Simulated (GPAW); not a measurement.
Consider GaP (zinc-blende (GaP)1-x(InP)x, x = 0, F-43m).

```xyz
16
Lattice="0.0000 5.4510 5.4510 5.4510 0.0000 5.4510 5.4510 5.4510 0.0000" Properties=species:S:1:pos:R:3 pbc="T T T"
Ga    0.0000    0.0000    0.0000
P     1.3627    1.3627    1.3627
Ga    2.7255    2.7255    0.0000
P     4.0882    4.0882    1.3627
Ga    2.7255    0.0000    2.7255
P     4.0882    1.3627    4.0882
Ga    5.4510    2.7255    2.7255
P     6.8137    4.0882    4.0882
Ga    0.0000    2.7255    2.7255
P     1.3627    4.0882    4.0882
Ga    2.7255    5.4510    2.7255
P     4.0882    6.8137    4.0882
Ga    2.7255    2.7255    5.4510
P     4.0882    4.0882    6.8137
Ga    5.4510    5.4510    5.4510
P     6.8137    6.8137    6.8137
```

Absorber: atom 2, with 4 Ga at 2.36 Å (tetrahedral). Method: GPAW, LDA, excited-electron core hole (neutral cell), 16-atom cell with 7.7 Å between holes, 4×4×4 k points, dipole transitions, Gaussian full width 0.9 eV up to 4 eV, rising linearly to 3.5 eV at 25 eV.

What does the P K edge look like?

Main maxima up to 24 eV above the zero (height): 1.5 eV (1.64), 3.8 eV (2.32), 6.8 eV (1.53), 8.7 eV (1.04) and 13.6 eV (0.97). A K edge sees empty p states on the absorber. The total-energy difference is 2147.30 eV. One term is added: -15.84 eV, since the hole is spin-paired here and a spin-polarised one costs that much less in the free atom (computed apart). The photon energy is then 2131.46 eV. The functional leaves an error in such absolute values: in the free atom LDA prices this hole 8.5 eV below PBE (computed apart), and PBE is itself good to a few eV.

The P K spectrum (energy from the bottom of the conduction band, which holds the excited electron; intensity scaled to a mean of 1 over the first 20 eV):

```csv
E (eV),intensity
-2.0,0.00
-1.0,0.00
0.0,0.07
1.0,1.19
2.0,1.41
3.0,1.03
4.0,2.20
5.0,1.09
6.0,0.99
7.0,1.50
8.0,0.99
9.0,1.01
10.0,0.76
11.0,0.72
12.0,0.83
13.0,0.93
14.0,0.95
15.0,0.83
16.0,0.77
17.0,0.79
18.0,0.77
19.0,0.72
20.0,0.71
21.0,0.71
22.0,0.67
23.0,0.67
24.0,0.78
25.0,0.88
```

The mesh is coarse (0.25 Å⁻¹ between points), so small maxima may be mesh ripples. Lifetime broadening is put in by hand, and intensities beyond about 20 eV depend on it and on the partial waves; weight that the partial waves miss at high energy is lost.

What the underlying runs cost (GPAW, LDA, GaP, 16 atoms, cutoff 400 eV), all on 4 MPI ranks of Arm Neoverse V2, shared host:

| run | k-mesh | spectrum's k-mesh | empty bands | core hole | wall time |
| --- | --- | --- | --- | --- | --- |
| SCF | 4×4×4 | – | – | – | 27 s |
| core-level spectrum | 3×3×3 | 4×4×4 | 166 | XCH | 1.7 min |

[Banner, clock and machine lines of the logs are left out without a mark of their own.]

[Logs are printed without paths, hosts, clocks, repeated set-up lines and the standing remarks that a program may print on its own settings, such as how far it seeks lower states.]

[Hosts, paths, dates, database ids (printed as entryN), source tags and the programs' standing remarks are cut or masked in the printed files.]

[Lists of maxima count a maximum above −3 eV only where it reaches 4 % of the highest in the window and stands out from its surroundings by 2 % of it (1.5 % where it reaches 55 %); shoulders and weaker maxima are passed over, and of the rest the first, up to two pre-edge ones and the few strongest are named.]
